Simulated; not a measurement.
# Resistivity from frozen vibrations: Os(0001) with 2 thermally displaced layers, 2x2, part 2 of 2

Wanted: the phonon-limited resistivity of Os at 80 K by the Landauer route.

unnamed code; plane-wave DFT, PBE, PAW files; ballistic transport by layer matching (Landauer), zero bias; PAW set soft_1.

So far. Step 2 (With 2 displaced layers): Over the solved energies the transmission per spin lies between 4.48 and 4.69, out of 4.61 channels of the lead on average (up to 4.74).

## Step 3: With 6 displaced layers

Each atom of 6 layers is moved at random, by amounts drawn from a normal law 0.0211 Å wide in each direction from the Debye model (500 K) at 80 K. A fresh draw is used; the growth of the resistance with length is what counts.

System of this step: Os(0001) with 6 thermally displaced layers, 2x2. The cell holds 64 atoms: 64 Os. Cell: a = 5.468 Å, b = 5.468 Å, c = 34.558 Å, α = 90.0°, β = 90.0°, γ = 120.0°. It derives from Os. Regions: lead, 40 atoms (40 Os); scattering region, 24 atoms (24 Os). The structure is stacked along c, and the current runs across the ab planes.

Input file input.yaml:

```yaml
crystal:
  lattice:
    - [5.4682, 0.0, 0.0]
    - [-2.7341, 4.735600113, 0.0]
    - [0.0, 0.0, 34.5576]
  atoms:
    - { symbol: Os, position: [0.1666666667, 0.3333333333, 0.03125] }
    - { symbol: Os, position: [0.1666666667, 0.8333333333, 0.03125] }
    - { symbol: Os, position: [0.6666666667, 0.3333333333, 0.03125] }
    - { symbol: Os, position: [0.6666666667, 0.8333333333, 0.03125] }
    - { symbol: Os, position: [0.3333333333, 0.1666666667, 0.09375] }
    - { symbol: Os, position: [0.3333333333, 0.6666666667, 0.09375] }
    - { symbol: Os, position: [0.8333333333, 0.1666666667, 0.09375] }
    - { symbol: Os, position: [0.8333333333, 0.6666666667, 0.09375] }
    - { symbol: Os, position: [0.1666666667, 0.3333333333, 0.15625] }
    - { symbol: Os, position: [0.1666666667, 0.8333333333, 0.15625] }
    - { symbol: Os, position: [0.6666666667, 0.3333333333, 0.15625] }
    - { symbol: Os, position: [0.6666666667, 0.8333333333, 0.15625] }
    - { symbol: Os, position: [0.3333333333, 0.1666666667, 0.21875] }
    - { symbol: Os, position: [0.3333333333, 0.6666666667, 0.21875] }
    - { symbol: Os, position: [0.8333333333, 0.1666666667, 0.21875] }
    - { symbol: Os, position: [0.8333333333, 0.6666666667, 0.21875] }
    - { symbol: Os, position: [0.1666666667, 0.3333333333, 0.28125] }
    - { symbol: Os, position: [0.1666666667, 0.8333333333, 0.28125] }
    - { symbol: Os, position: [0.6666666667, 0.3333333333, 0.28125] }
    - { symbol: Os, position: [0.6666666667, 0.8333333333, 0.28125] }
    - { symbol: Os, position: [0.3370338278, 0.1670860995, 0.3432954415] }
    - { symbol: Os, position: [0.3287509573, 0.6646245375, 0.3438846223] }
    - { symbol: Os, position: [0.8289658114, 0.1657334365, 0.3436526535] }
    - { symbol: Os, position: [0.83590187, 0.6676243615, 0.3439672668] }
    - { symbol: Os, position: [0.1638513063, 0.3327550663, 0.4067293047] }
    - { symbol: Os, position: [0.169628263, 0.8277160527, 0.4071755785] }
    - { symbol: Os, position: [0.6736096835, 0.3368191292, 0.4064116821] }
    - { symbol: Os, position: [0.6687062054, 0.839838246, 0.4074484572] }
    - { symbol: Os, position: [0.3432280371, 0.1725339601, 0.4689684942] }
    - { symbol: Os, position: [0.3286547627, 0.6666467947, 0.4691513538] }
    - { symbol: Os, position: [0.8292368458, 0.1684294911, 0.4690128089] }
    - { symbol: Os, position: [0.8333812125, 0.6613837622, 0.4683454501] }
    - { symbol: Os, position: [0.1623708754, 0.3281142995, 0.5323134098] }
    - { symbol: Os, position: [0.165484438, 0.8348010208, 0.5310919146] }
    - { symbol: Os, position: [0.6757301757, 0.3392240817, 0.5316372173] }
    - { symbol: Os, position: [0.65826893, 0.8335654589, 0.5316679901] }
    - { symbol: Os, position: [0.3358339982, 0.1639098941, 0.5948639362] }
    - { symbol: Os, position: [0.3267558322, 0.6637152806, 0.5943216682] }
    - { symbol: Os, position: [0.8379896731, 0.1756002771, 0.5938652563] }
    - { symbol: Os, position: [0.8300445893, 0.6649821792, 0.5930828981] }
    - { symbol: Os, position: [0.1631363171, 0.336145894, 0.6566053115] }
    - { symbol: Os, position: [0.1699851866, 0.8299666837, 0.6572826818] }
    - { symbol: Os, position: [0.66906836, 0.3403575055, 0.6559854046] }
    - { symbol: Os, position: [0.6643821518, 0.8344477428, 0.6568806069] }
    - { symbol: Os, position: [0.3333333333, 0.1666666667, 0.71875] }
    - { symbol: Os, position: [0.3333333333, 0.6666666667, 0.71875] }
    - { symbol: Os, position: [0.8333333333, 0.1666666667, 0.71875] }
    - { symbol: Os, position: [0.8333333333, 0.6666666667, 0.71875] }
    - { symbol: Os, position: [0.1666666667, 0.3333333333, 0.78125] }
    - { symbol: Os, position: [0.1666666667, 0.8333333333, 0.78125] }
    - { symbol: Os, position: [0.6666666667, 0.3333333333, 0.78125] }
    - { symbol: Os, position: [0.6666666667, 0.8333333333, 0.78125] }
    - { symbol: Os, position: [0.3333333333, 0.1666666667, 0.84375] }
    - { symbol: Os, position: [0.3333333333, 0.6666666667, 0.84375] }
    - { symbol: Os, position: [0.8333333333, 0.1666666667, 0.84375] }
    - { symbol: Os, position: [0.8333333333, 0.6666666667, 0.84375] }
    - { symbol: Os, position: [0.1666666667, 0.3333333333, 0.90625] }
    - { symbol: Os, position: [0.1666666667, 0.8333333333, 0.90625] }
    - { symbol: Os, position: [0.6666666667, 0.3333333333, 0.90625] }
    - { symbol: Os, position: [0.6666666667, 0.8333333333, 0.90625] }
    - { symbol: Os, position: [0.3333333333, 0.1666666667, 0.96875] }
    - { symbol: Os, position: [0.3333333333, 0.6666666667, 0.96875] }
    - { symbol: Os, position: [0.8333333333, 0.1666666667, 0.96875] }
    - { symbol: Os, position: [0.8333333333, 0.6666666667, 0.96875] }
kpoints:
  mp_grid: { grid: [5, 5, 1] }
hamiltonian:
  xc: pbe
  pseudopotentials: { kind: paw, paw: { folder: soft_1 } }
scf:
  occupations: { method: fermi_dirac, width: 0.1 }
output:
  transmission:
    leads: [[0, 8]]
    kmesh: [10, 10]
    e_range: [-0.05, 0.05]
    de: 0.05
  write_potential: true
  write_density: true
  volumetric_format: npy
```

Launch:

```bash
$ dft run input.yaml --threads 4 --pin off --max-ram 15360MiB --backend cpu --events-out ev --progress --plain --runs-dir out
```

Numbers of over 12 decimals in the logs are rounded to 6 here.

Log:

```text
[...]
Crystal: 64 atoms, lattice volume = 894.876 Å³
Basis set: ecut = 420 eV, 17377 PW (Γ)
Bands: 615, of which v1, the nominal top of the filled ones, is band 512 counted from 1 (511 counted from 0)
Symmetry: 1 space group operations
[...]
k-points: 13 of 25 (time reversal used)
[...]
SCF iter   1: F=—  HF=-728708.013704 eV  |F-HF|=—  |Δ(HF+E_count)|=         —  Δρ=6.03e-2  dr2=2.78e1  ethr=3.10e-3  ⟨swp⟩=5.2  Hψ=26409  notcnv=0  defer=46
[...]
SCF iter   8: F=-728698.361260 eV  HF=-728698.361260 eV  |F-HF|=1.97e-8  |Δ(HF+E_count)|=  6.98e-10  Δρ=6.14e-7  dr2=2.12e-8  ethr=9.77e-12  ⟨swp⟩=7.2  Hψ=16757  notcnv=0
SCF 1 converged in 8 iterations: F = -728698.361260 eV  dr2 = 2.12e-8
[...]
transmission: 334 of 3328 steps passed
transmission: 666 of 3328 steps passed
[...]
transmission: 3328 of 3328 steps passed
SCF converged after 8 iterations
Free energy (F): -728698.361260 eV
[...]
Internal energy: -728696.831808 eV  (E = F + TS)
E sigma→0 (E₀):  -728697.596534 eV
Entropy (-TS):   -1.529453 eV (-23.898 meV/atom)
Fermi energy:    26.081674 eV
[...]
--- Band table (eV; the first three rows and the last of 13) ---
  k-point 0: bands = [... 508 lower, 26.7852, 26.7863, 26.7879, 26.9200, 26.9249, 26.9438, 26.9524, 27.1431, ... 99 higher]
  k-point 1: bands = [... 508 lower, 26.1080, 26.2446, 26.2555, 26.8286, 26.8409, 26.8485, 26.8625, 26.8668, ... 99 higher]
  k-point 2: bands = [... 508 lower, 25.7531, 25.8502, 25.9073, 25.9183, 26.0250, 26.0472, 26.0637, 26.1065, ... 99 higher]
  k-point 12: bands = [... 508 lower, 26.0098, 26.0209, 26.0298, 26.0484, 26.0553, 26.1997, 26.2048, 26.2099, ... 99 higher]
--- Transmission ---
  basis      : 223 plane waves across, 64 finite elements along
  points     : 52, standing for a mesh of 10 x 10
[...]
channels       : 4.550000e0 a spin
[...]
junction   : crystal 0 to crystal 0, 0.70 to 30.94 Å
    transmission   : 4.405591e0 a spin
[...]
```

It took 18 min on 4 threads of Arm Neoverse V1, shared host; peak memory 10 GiB.

Numbers from this step:

```yaml
free_energy: -728698.3613 eV
energy_at_zero_smearing: -728697.5965 eV
fermi_energy: 26.08 eV
transmission_per_spin_nearest_the_fermi_level: 4.406
step_of_the_lead_s_potential: 1.9 meV
```

Per spin. Table of transmission, zone mean by energy, zero at the Fermi level:

```tsv
energy (eV)	transmission, zone mean
-0.0500	4.39
0.0000	4.41
0.0500	4.40
```

Over the solved energies the transmission per spin lies between 4.39 and 4.41, out of 4.53 channels of the lead on average (up to 4.55).

## Step 4: With 10 displaced layers

Each atom of 10 layers is moved at random, by amounts drawn from a normal law 0.0211 Å wide in each direction from the Debye model (500 K) at 80 K. A fresh draw is used; the growth of the resistance with length is what counts.

System of this step: Os(0001) with 10 thermally displaced layers, 2x2. The cell holds 80 atoms: 80 Os. Its edges and angles: a = 5.468 Å, b = 5.468 Å, c = 43.197 Å, α = 90.0°, β = 90.0°, γ = 120.0°. It derives from Os. Regions: lead, 40 atoms (40 Os); scattering region, 40 atoms (40 Os). The structure is stacked along c, and the current runs across the ab planes.

Input file input.yaml:

```yaml
crystal:
  lattice:
    - [5.4682, 0.0, 0.0]
    - [-2.7341, 4.735600113, 0.0]
    - [0.0, 0.0, 43.197]
  atoms:
    - { symbol: Os, position: [0.1666666667, 0.3333333333, 0.025] }
    - { symbol: Os, position: [0.1666666667, 0.8333333333, 0.025] }
    - { symbol: Os, position: [0.6666666667, 0.3333333333, 0.025] }
    - { symbol: Os, position: [0.6666666667, 0.8333333333, 0.025] }
    - { symbol: Os, position: [0.3333333333, 0.1666666667, 0.075] }
    - { symbol: Os, position: [0.3333333333, 0.6666666667, 0.075] }
    - { symbol: Os, position: [0.8333333333, 0.1666666667, 0.075] }
    - { symbol: Os, position: [0.8333333333, 0.6666666667, 0.075] }
    - { symbol: Os, position: [0.1666666667, 0.3333333333, 0.125] }
    - { symbol: Os, position: [0.1666666667, 0.8333333333, 0.125] }
    - { symbol: Os, position: [0.6666666667, 0.3333333333, 0.125] }
    - { symbol: Os, position: [0.6666666667, 0.8333333333, 0.125] }
    - { symbol: Os, position: [0.3333333333, 0.1666666667, 0.175] }
    - { symbol: Os, position: [0.3333333333, 0.6666666667, 0.175] }
    - { symbol: Os, position: [0.8333333333, 0.1666666667, 0.175] }
    - { symbol: Os, position: [0.8333333333, 0.6666666667, 0.175] }
    - { symbol: Os, position: [0.1666666667, 0.3333333333, 0.225] }
    - { symbol: Os, position: [0.1666666667, 0.8333333333, 0.225] }
    - { symbol: Os, position: [0.6666666667, 0.3333333333, 0.225] }
    - { symbol: Os, position: [0.6666666667, 0.8333333333, 0.225] }
    - { symbol: Os, position: [0.3326492742, 0.1640543485, 0.2743440071] }
    - { symbol: Os, position: [0.3290395688, 0.6689093701, 0.2754840704] }
    - { symbol: Os, position: [0.8303019188, 0.1618734222, 0.2754270064] }
    - { symbol: Os, position: [0.8267955528, 0.6634853362, 0.2753037409] }
    - { symbol: Os, position: [0.1588345836, 0.3350571089, 0.3247155184] }
    - { symbol: Os, position: [0.1669200255, 0.8329955934, 0.3250988545] }
    - { symbol: Os, position: [0.6676570486, 0.3299498909, 0.3256950048] }
    - { symbol: Os, position: [0.6713542508, 0.8370976196, 0.325569737] }
    - { symbol: Os, position: [0.3382592881, 0.1704324967, 0.375036973] }
    - { symbol: Os, position: [0.3275193938, 0.6660641673, 0.374623629] }
    - { symbol: Os, position: [0.8284127619, 0.1678197455, 0.3747219215] }
    - { symbol: Os, position: [0.827027774, 0.6620133507, 0.3751312833] }
    - { symbol: Os, position: [0.1710025343, 0.339233435, 0.4249931943] }
    - { symbol: Os, position: [0.1738201493, 0.839589493, 0.425562548] }
    - { symbol: Os, position: [0.6602686029, 0.3388150665, 0.4251661087] }
    - { symbol: Os, position: [0.6691321206, 0.8349895526, 0.4251872072] }
    - { symbol: Os, position: [0.3337668282, 0.1650653864, 0.4740699068] }
    - { symbol: Os, position: [0.3311196027, 0.6630808427, 0.4755283098] }
    - { symbol: Os, position: [0.8324038246, 0.1670390893, 0.4745844562] }
    - { symbol: Os, position: [0.8313346913, 0.6666152123, 0.4742735004] }
    - { symbol: Os, position: [0.1675918182, 0.3328600954, 0.5244200624] }
    - { symbol: Os, position: [0.1585449901, 0.835622299, 0.5248544511] }
    - { symbol: Os, position: [0.6640920513, 0.332279737, 0.5258884416] }
    - { symbol: Os, position: [0.666667473, 0.8337197824, 0.5242726701] }
    - { symbol: Os, position: [0.3417449025, 0.17076001, 0.5755218397] }
    - { symbol: Os, position: [0.3355623416, 0.6707562927, 0.5751814307] }
    - { symbol: Os, position: [0.8353630373, 0.1659876626, 0.5742791188] }
    - { symbol: Os, position: [0.8329921835, 0.6580339061, 0.5748826466] }
    - { symbol: Os, position: [0.1635501004, 0.3286806462, 0.6252998796] }
    - { symbol: Os, position: [0.1649181068, 0.8313842593, 0.6252542555] }
    - { symbol: Os, position: [0.6679237318, 0.3395302231, 0.6251718973] }
    - { symbol: Os, position: [0.6604968271, 0.8246590573, 0.6243603756] }
    - { symbol: Os, position: [0.3374196858, 0.1664408983, 0.674861523] }
    - { symbol: Os, position: [0.3368211887, 0.6609441681, 0.6747135537] }
    - { symbol: Os, position: [0.8328153377, 0.1692825917, 0.6746754638] }
    - { symbol: Os, position: [0.8273825821, 0.659505344, 0.6753567261] }
    - { symbol: Os, position: [0.1687187135, 0.3312079937, 0.7250798899] }
    - { symbol: Os, position: [0.1606197225, 0.831228354, 0.7256739582] }
    - { symbol: Os, position: [0.672344902, 0.3436409461, 0.7246149826] }
    - { symbol: Os, position: [0.668472616, 0.8324610903, 0.7252767425] }
    - { symbol: Os, position: [0.3333333333, 0.1666666667, 0.775] }
    - { symbol: Os, position: [0.3333333333, 0.6666666667, 0.775] }
    - { symbol: Os, position: [0.8333333333, 0.1666666667, 0.775] }
    - { symbol: Os, position: [0.8333333333, 0.6666666667, 0.775] }
    - { symbol: Os, position: [0.1666666667, 0.3333333333, 0.825] }
    - { symbol: Os, position: [0.1666666667, 0.8333333333, 0.825] }
    - { symbol: Os, position: [0.6666666667, 0.3333333333, 0.825] }
    - { symbol: Os, position: [0.6666666667, 0.8333333333, 0.825] }
    - { symbol: Os, position: [0.3333333333, 0.1666666667, 0.875] }
    - { symbol: Os, position: [0.3333333333, 0.6666666667, 0.875] }
    - { symbol: Os, position: [0.8333333333, 0.1666666667, 0.875] }
    - { symbol: Os, position: [0.8333333333, 0.6666666667, 0.875] }
    - { symbol: Os, position: [0.1666666667, 0.3333333333, 0.925] }
    - { symbol: Os, position: [0.1666666667, 0.8333333333, 0.925] }
    - { symbol: Os, position: [0.6666666667, 0.3333333333, 0.925] }
    - { symbol: Os, position: [0.6666666667, 0.8333333333, 0.925] }
    - { symbol: Os, position: [0.3333333333, 0.1666666667, 0.975] }
    - { symbol: Os, position: [0.3333333333, 0.6666666667, 0.975] }
    - { symbol: Os, position: [0.8333333333, 0.1666666667, 0.975] }
    - { symbol: Os, position: [0.8333333333, 0.6666666667, 0.975] }
kpoints:
  mp_grid: { grid: [5, 5, 1] }
hamiltonian:
  xc: pbe
  pseudopotentials: { kind: paw, paw: { folder: soft_1 } }
scf:
  occupations: { method: fermi_dirac, width: 0.1 }
output:
  transmission:
    leads: [[0, 8]]
    kmesh: [10, 10]
    e_range: [-0.05, 0.05]
    de: 0.05
  write_potential: true
  write_density: true
  volumetric_format: npy
```

Log:

```text
[...]
Crystal: 80 atoms, lattice volume = 1118.595 Å³
Basis set: ecut = 420 eV, 21739 PW (Γ)
Bands: 768, of which v1, the nominal top of the filled ones, is band 640 counted from 1 (639 counted from 0)
Symmetry: 1 space group operations
[...]
k-points: 13 of 25 (time reversal used)
[...]
SCF iter   1: F=—  HF=-910884.889033 eV  |F-HF|=—  |Δ(HF+E_count)|=         —  Δρ=6.03e-2  dr2=3.46e1  ethr=3.10e-3  ⟨swp⟩=5.2  Hψ=33080  notcnv=0  defer=63
[...]
SCF iter   8: F=-910872.859082 eV  HF=-910872.859082 eV  |F-HF|=2.17e-8  |Δ(HF+E_count)|=   5.59e-9  Δρ=6.93e-7  dr2=2.45e-8  ethr=7.81e-12  ⟨swp⟩=7.2  Hψ=21091  notcnv=0
SCF 1 converged in 8 iterations: F = -910872.859082 eV  dr2 = 2.45e-8
[...]
transmission: 417 of 4160 steps passed
transmission: 832 of 4160 steps passed
[...]
transmission: 4160 of 4160 steps passed
SCF converged after 8 iterations
Free energy (F): -910872.859082 eV
[...]
Internal energy: -910871.118998 eV  (E = F + TS)
E sigma→0 (E₀):  -910871.989040 eV
Entropy (-TS):   -1.740084 eV (-21.751 meV/atom)
Fermi energy:    26.070239 eV
[...]
--- Band table (eV; the first three rows and the last of 13) ---
  k-point 0: bands = [... 636 lower, 26.7015, 26.7046, 26.7117, 26.7200, 26.7269, 26.7456, 26.7533, 26.9174, ... 124 higher]
  k-point 1: bands = [... 636 lower, 26.4181, 26.4302, 26.4430, 26.4524, 26.4599, 26.4713, 26.4837, 26.8662, ... 124 higher]
  k-point 2: bands = [... 636 lower, 25.8908, 25.8971, 25.9082, 25.9110, 25.9263, 25.9323, 25.9809, 25.9933, ... 124 higher]
  k-point 12: bands = [... 636 lower, 25.9149, 26.0905, 26.1048, 26.1146, 26.1242, 26.1435, 26.1489, 26.1705, ... 124 higher]
--- Transmission ---
  basis      : 223 plane waves across, 80 finite elements along
  points     : 52, standing for a mesh of 10 x 10
[...]
channels       : 4.550000e0 a spin
[...]
junction   : crystal 0 to crystal 0, 1.46 to 40.34 Å
    transmission   : 4.263609e0 a spin
[...]
```

Elapsed: 29 min, on 4 threads; peak memory 8.6 GiB.

This step gave:

* free energy: -910872.8591 eV
* energy at zero smearing: -910871.9890 eV
* Fermi energy: 26.07 eV
* transmission per spin nearest the Fermi level: 4.264
* step of the lead's potential: 0.9 meV

Per spin. Table of transmission, zone mean by energy, zero at the Fermi level:

```tsv
energy (eV)	transmission, zone mean
-0.0500	4.22
0.0000	4.26
0.0500	4.26
```

Over the solved energies the transmission per spin lies between 4.22 and 4.26, out of 4.53 channels of the lead on average (up to 4.55).

## Step 5: Resistance against length

This step: plane-wave DFT, PBE, PAW files; ballistic transport by layer matching (Landauer), zero bias; resistivity from the slope of the area resistance; PAW set soft_1.

This step gave:

| Property | Result |
| --- | --- |
| resistivity | 2.367 µΩ cm |
| intercept | -0.003761 fΩ m² |
| scatter about the fit | 0.002894 fΩ m² |

Resistance, by row:

```tsv
run	length (Å)	T	channels N	RA (fΩ m²)
n2	4.32	4.56	4.613	0.008509
n6	12.96	4.397	4.533	0.02282
n10	21.6	4.249	4.533	0.0494
```

The area resistance by length of the displaced region:

```tsv
length of the displaced region (Å)	area resistance (fΩ m²)
4.32	0.00851
12.96	0.0228
21.60	0.0494
```

The area resistance goes from 0.0085 to 0.049 fΩ m² between 4.3 and 21.6 Å, a slope of 2.4 µΩ cm.

By hand from the end points: (0.04940 − 0.008509) fΩ m² / (21.60 − 4.32) Å = 2.4 µΩ cm, since 1 fΩ m² per Å is 1000 µΩ cm.

## Step 6: Results

```
resistivity from the slope  : 2.37 µΩ cm
area resistance over 4.32 Å : 0.00851 fΩ m²
area resistance over 13.0 Å : 0.0228 fΩ m²
area resistance over 21.6 Å : 0.0494 fΩ m²
```

**Reading.** The slope gives 2.4 µΩ cm. The points scatter by 0.0029 fΩ m² about the line, with one random draw a length in a 2x2 cell, so the slope is a rough value. The mean square of the displacements drawn is 0.73, 0.99 and 0.93 of the nominal one at the three lengths; with each resistance scaled back by that, the slope is 2.4 µΩ cm, the value used below. The lead's own channel count moves between the runs (4.61, 4.53 and 4.53), which shifts RA and the slope too. Read with a model of isotropic scattering on a spherical Fermi surface and the lead's 1.4×10¹⁵ S/m², this slope means a mean free path near 275 Å; over these lengths the model's slope is 1.22 times its bulk resistivity, which would be 2.0 µΩ cm. This far under the Debye temperature the model doesn't describe a real metal: frozen displacements count zero-point motion as scattering and turn electrons through all angles, while in the metal the short-wave phonons freeze out. Spin-orbit coupling is left out, which matters for Os.

[Logs are printed without paths, hosts, clocks, repeated set-up lines and the standing remarks that a program may print on its own settings, such as how far it seeks lower states.]

[Hosts, paths, dates, database ids (printed as entryN), source tags and the programs' standing remarks are cut or masked in the printed files.]
